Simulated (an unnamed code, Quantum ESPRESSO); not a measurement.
# Hf(0001), 4 layers, one monolayer of Ga on fcc sites: vacuum level and surface dipole, part 3 of 9

Wanted: work functions and the surface dipole of Hf(0001), 4 layers, one monolayer of Ga on fcc sites at several levels, with their cost.

Quantum ESPRESSO 7.5; plane-wave DFT, PBE, GBRV ultrasoft pseudopotentials; geometry and cross-check by the unnamed code with PAW datasets.

So far. Step 4 (Potential by pp.x): The vacuum is flat to 1.5 meV/Å, so its level is well defined. Inside the slab the curve depends on the local part of the pseudopotentials; only the vacuum level has a meaning of its own. Step 5 (Planar and running averages): Where the running mean is not flat inside, average.x's window, rounded to the grid, doesn't match the spacings there.

### Step 6. Density by pp.x

plot_num = 0 writes the valence density.

The input, rho.in:

```
&inputpp
  prefix = 'scf'
  outdir = './out'
  filplot = 'rho.dat'
  plot_num = 0
/
```

Command:

```
$ OMP_NUM_THREADS=1 mpirun -n 4 pp.x -in rho.in > rho.out
```

The log of the run:

```text
[banner, memory and clock lines left out]
Program POST-PROC v.7.5 starts

          URL

     ./out/scf.save/

     IMPORTANT: XC functional enforced from input :
     Exchange-correlation= PBE
                           (   1   4   3   4   0   0   0)
     Any further DFT definition will be discarded
     Please, verify this is what you really want

     Check: negative core charge=   -0.000017

     negative rho (up, down):  4.430E-01 0.000E+00

     Adding external electric field

     Computed dipole along edir(3) :
        Dipole               -0.0249 Ry au,         -0.0633 Debye
        Dipole field         -0.0002 Ry au,

        Potential amp.        0.0190 Ry
        Total length         48.2444 bohr

     Calling punch_plot, plot_num =   0
     Writing data to file  rho.dat
     Message from routine chdens:
     namelist plot not found or invalid, exiting
```

Numbers from this step:

```
electrons by integration : 67.00 e
```

Mean over planes. The valence density, planar mean by z:

z (Å), valence density, planar mean (e/Å³) and a bar:
```
      4.0       0.00 
      4.5       0.00 
      5.0       0.00 
      5.5       0.00 
      6.0       0.01 
      6.5       0.03 
      7.0       0.07 #
      7.5       0.26 ####
      8.0       0.91 ##############
      8.5       0.93 ###############
      9.0       0.40 ######
      9.5       0.19 ###
     10.0       0.28 #####
     10.5       0.89 ##############
     11.0       0.91 ###############
     11.5       0.42 #######
     12.0       0.18 ###
     12.5       0.21 ###
     13.0       0.74 ############
     13.5       0.89 ##############
     14.0       0.62 ##########
     14.5       0.22 ###
     15.0       0.25 ####
     15.5       0.81 #############
     16.0       0.90 ##############
     16.5       0.54 #########
     17.0       0.19 ###
     17.5       0.24 ####
     18.0       1.88 ##############################
     18.5       1.73 ###########################
     19.0       0.18 ###
     19.5       0.05 #
     20.0       0.02 
     20.5       0.01 
     21.0       0.00 
     21.5       0.00 
     22.0       0.00
```

Valence density in the ca plane at fractional y = 0.667, with atoms of Hf within 0.2 Å of it. It is the smooth field of the valence electrons, not physical close to the nuclei.

Values in e/Å³, 5 rows by 16 columns, each cell a mean:
```
0.3 0.2 0.2 0.4 2.5 0.5 0.2 0.2 0.1 0.1 0.0 0.0 0.0 0.0 0.0 0.0
0.7 0.2 0.2 1.0 1.7 1.3 0.2 0.2 0.1 0.1 0.0 0.0 0.0 0.0 0.0 0.0
0.3 0.2 0.2 0.4 2.5 0.5 0.2 0.2 0.1 0.1 0.0 0.0 0.0 0.0 0.0 0.0
0.2 0.4 0.3 0.2 0.2 0.2 0.4 0.4 0.2 0.3 0.1 0.0 0.0 0.0 0.0 0.0
0.2 0.4 0.3 0.2 0.2 0.2 0.4 0.4 0.2 0.3 0.1 0.0 0.0 0.0 0.0 0.0
```
Columns run along c (16.0 Å, from fractional 0.34 to 0.94 of the cell), rows up along a (3.2 Å). Atoms in or near the plane, at fractional coordinates: Hf at (0.51, 0.67).

The density integrates to 67.000 electrons, as the 67 of the input ask.

### Step 7. Projections on atomic orbitals

projwfc.x splits the states by atom and orbital; the spilling says how much the atomic basis misses.

The input, pdos.in:

```
&projwfc
  prefix = 'scf'
  outdir = './out'
  filpdos = 'pdos'
  Emin = -3.92
  Emax = 8.081
  DeltaE = 0.1
  ngauss = 0
  degauss = 0.01
/
```

Command:

```
$ OMP_NUM_THREADS=1 mpirun -n 4 projwfc.x -in pdos.in > pdos.out
```

The log of the run:

```text
[banner, memory and clock lines left out]
Program PROJWFC v.7.5 starts

          URL

     ./out/scf.save/

     IMPORTANT: XC functional enforced from input :
     Exchange-correlation= PBE
                           (   1   4   3   4   0   0   0)
     Any further DFT definition will be discarded
     Please, verify this is what you really want

     Check: negative core charge=   -0.000017

     negative rho (up, down):  4.430E-01 0.000E+00

     Adding external electric field

     Computed dipole along edir(3) :
        Dipole               -0.0249 Ry au,         -0.0633 Debye
        Dipole field         -0.0002 Ry au,

        Potential amp.        0.0190 Ry
        Total length         48.2444 bohr

     Gaussian broadening (read from input): ngauss,degauss=   0    0.010000

     Calling projwave ....
     one sub-group per band group will be used

     linear algebra parallelized on   4 procs

  Problem Sizes
  natomwfc =           64
  nx       =           32
  nbnd     =           41
  nkstot   =           74
  npwx     =         1812
  nkb      =          122

     Atomic states used for projection
     (read from pseudopotential files):

     state #   1: atom   1 (Hf ), wfc  1 (l=0 m= 1)
     state #   2: atom   1 (Hf ), wfc  2 (l=1 m= 1)
     state #   3: atom   1 (Hf ), wfc  2 (l=1 m= 2)
     state #   4: atom   1 (Hf ), wfc  2 (l=1 m= 3)
     state #   5: atom   1 (Hf ), wfc  3 (l=0 m= 1)
     state #   6: atom   1 (Hf ), wfc  4 (l=1 m= 1)
     state #   7: atom   1 (Hf ), wfc  4 (l=1 m= 2)
     state #   8: atom   1 (Hf ), wfc  4 (l=1 m= 3)
     state #   9: atom   1 (Hf ), wfc  5 (l=2 m= 1)
     state #  10: atom   1 (Hf ), wfc  5 (l=2 m= 2)
     state #  11: atom   1 (Hf ), wfc  5 (l=2 m= 3)
     state #  12: atom   1 (Hf ), wfc  5 (l=2 m= 4)
     state #  13: atom   1 (Hf ), wfc  5 (l=2 m= 5)
     state #  14: atom   2 (Hf ), wfc  1 (l=0 m= 1)
     state #  15: atom   2 (Hf ), wfc  2 (l=1 m= 1)
     state #  16: atom   2 (Hf ), wfc  2 (l=1 m= 2)
     state #  17: atom   2 (Hf ), wfc  2 (l=1 m= 3)
     state #  18: atom   2 (Hf ), wfc  3 (l=0 m= 1)
     state #  19: atom   2 (Hf ), wfc  4 (l=1 m= 1)
     state #  20: atom   2 (Hf ), wfc  4 (l=1 m= 2)
     state #  21: atom   2 (Hf ), wfc  4 (l=1 m= 3)
     state #  22: atom   2 (Hf ), wfc  5 (l=2 m= 1)
     state #  23: atom   2 (Hf ), wfc  5 (l=2 m= 2)
     state #  24: atom   2 (Hf ), wfc  5 (l=2 m= 3)
     state #  25: atom   2 (Hf ), wfc  5 (l=2 m= 4)
     state #  26: atom   2 (Hf ), wfc  5 (l=2 m= 5)
     state #  27: atom   3 (Hf ), wfc  1 (l=0 m= 1)
     state #  28: atom   3 (Hf ), wfc  2 (l=1 m= 1)
     state #  29: atom   3 (Hf ), wfc  2 (l=1 m= 2)
     state #  30: atom   3 (Hf ), wfc  2 (l=1 m= 3)
     state #  31: atom   3 (Hf ), wfc  3 (l=0 m= 1)
     state #  32: atom   3 (Hf ), wfc  4 (l=1 m= 1)
     state #  33: atom   3 (Hf ), wfc  4 (l=1 m= 2)
     state #  34: atom   3 (Hf ), wfc  4 (l=1 m= 3)
     state #  35: atom   3 (Hf ), wfc  5 (l=2 m= 1)
     state #  36: atom   3 (Hf ), wfc  5 (l=2 m= 2)
     state #  37: atom   3 (Hf ), wfc  5 (l=2 m= 3)
     state #  38: atom   3 (Hf ), wfc  5 (l=2 m= 4)
     state #  39: atom   3 (Hf ), wfc  5 (l=2 m= 5)
     state #  40: atom   4 (Hf ), wfc  1 (l=0 m= 1)
     state #  41: atom   4 (Hf ), wfc  2 (l=1 m= 1)
     state #  42: atom   4 (Hf ), wfc  2 (l=1 m= 2)
     state #  43: atom   4 (Hf ), wfc  2 (l=1 m= 3)
     state #  44: atom   4 (Hf ), wfc  3 (l=0 m= 1)
     state #  45: atom   4 (Hf ), wfc  4 (l=1 m= 1)
     state #  46: atom   4 (Hf ), wfc  4 (l=1 m= 2)
     state #  47: atom   4 (Hf ), wfc  4 (l=1 m= 3)
     state #  48: atom   4 (Hf ), wfc  5 (l=2 m= 1)
     state #  49: atom   4 (Hf ), wfc  5 (l=2 m= 2)
     state #  50: atom   4 (Hf ), wfc  5 (l=2 m= 3)
     state #  51: atom   4 (Hf ), wfc  5 (l=2 m= 4)
     state #  52: atom   4 (Hf ), wfc  5 (l=2 m= 5)
     state #  53: atom   5 (Ga ), wfc  1 (l=1 m= 1)
     state #  54: atom   5 (Ga ), wfc  1 (l=1 m= 2)
     state #  55: atom   5 (Ga ), wfc  1 (l=1 m= 3)
     state #  56: atom   5 (Ga ), wfc  2 (l=2 m= 1)
     state #  57: atom   5 (Ga ), wfc  2 (l=2 m= 2)
     state #  58: atom   5 (Ga ), wfc  2 (l=2 m= 3)
     state #  59: atom   5 (Ga ), wfc  2 (l=2 m= 4)
     state #  60: atom   5 (Ga ), wfc  2 (l=2 m= 5)
     state #  61: atom   5 (Ga ), wfc  3 (l=0 m= 1)
     state #  62: atom   5 (Ga ), wfc  4 (l=1 m= 1)
     state #  63: atom   5 (Ga ), wfc  4 (l=1 m= 2)
     state #  64: atom   5 (Ga ), wfc  4 (l=1 m= 3)

[... projections of each state ...]
Lowdin Charges:

     Atom #   1: total charge =  11.9493, s =  2.6309,
     Atom #   1: total charge =  11.9493, p =  6.9925, pz=  2.3372, px=  2.3276, py=  2.3276,
     Atom #   1: total charge =  11.9493, d =  2.3260, dz2=  0.4076, dxz=  0.4448, dyz=  0.4448, dx2-y2=  0.5143, dxy=  0.5143,
     Atom #   2: total charge =  12.0006, s =  2.5253,
     Atom #   2: total charge =  12.0006, p =  7.1032, pz=  2.3563, px=  2.3735, py=  2.3735,
     Atom #   2: total charge =  12.0006, d =  2.3721, dz2=  0.5180, dxz=  0.4320, dyz=  0.4320, dx2-y2=  0.4950, dxy=  0.4950,
     Atom #   3: total charge =  11.9963, s =  2.5143,
     Atom #   3: total charge =  11.9963, p =  7.1004, pz=  2.3478, px=  2.3763, py=  2.3763,
     Atom #   3: total charge =  11.9963, d =  2.3816, dz2=  0.5379, dxz=  0.4247, dyz=  0.4247, dx2-y2=  0.4972, dxy=  0.4972,
     Atom #   4: total charge =  12.0809, s =  2.5232,
     Atom #   4: total charge =  12.0809, p =  7.1669, pz=  2.3834, px=  2.3918, py=  2.3918,
     Atom #   4: total charge =  12.0809, d =  2.3908, dz2=  0.5002, dxz=  0.4328, dyz=  0.4328, dx2-y2=  0.5125, dxy=  0.5125,
     Atom #   5: total charge =  18.8712, s =  1.3026,
     Atom #   5: total charge =  18.8712, p =  7.5777, pz=  2.5603, px=  2.5087, py=  2.5087,
     Atom #   5: total charge =  18.8712, d =  9.9909, dz2=  1.9987, dxz=  1.9975, dyz=  1.9975, dx2-y2=  1.9985, dxy=  1.9985,
     Spilling Parameter:   0.0015
```

This step gave:

* spilling of the projection: 0.0015

Projected DOS an atom over height of the atomic layer and energy from the Fermi level. Columns are the atomic layers from the bottom up.

Ten even steps from '_' (0.00 states/eV) to '@' (2.22 states/eV), each cell a mean:
```
##******--
@@**++**::
@@====--..
**------::
++**%%%%++
++**==++::
------==::
::----::__
--====::__
------::__
::----::__
::::::..__
______....
..........
______..::
__________
______..::
__________
________..
__________
________..
__________
```
Columns: height of the atomic layer (Å) from 8.3 to 18.2 (not evenly spaced); rows upwards: energy from the Fermi level (eV) from -8.00 to 1.10.

The atomic orbitals miss 0.1 % of the occupied states; for empty states the projections can miss much more.

(Continued in part 4 of 9.)

[Logs are printed without paths, hosts, clocks, repeated set-up lines and the standing remarks that a program may print on its own settings, such as how far it seeks lower states.]

[Hosts, paths, dates, database ids (printed as entryN), source tags and the programs' standing remarks are cut or masked in the printed files.]

[Maps of the electrostatic potential energy from the unnamed code leave out the sawtooth potential of an applied field or a dipole correction, so their vacuum need not be flat; planar profiles and work functions include it.]
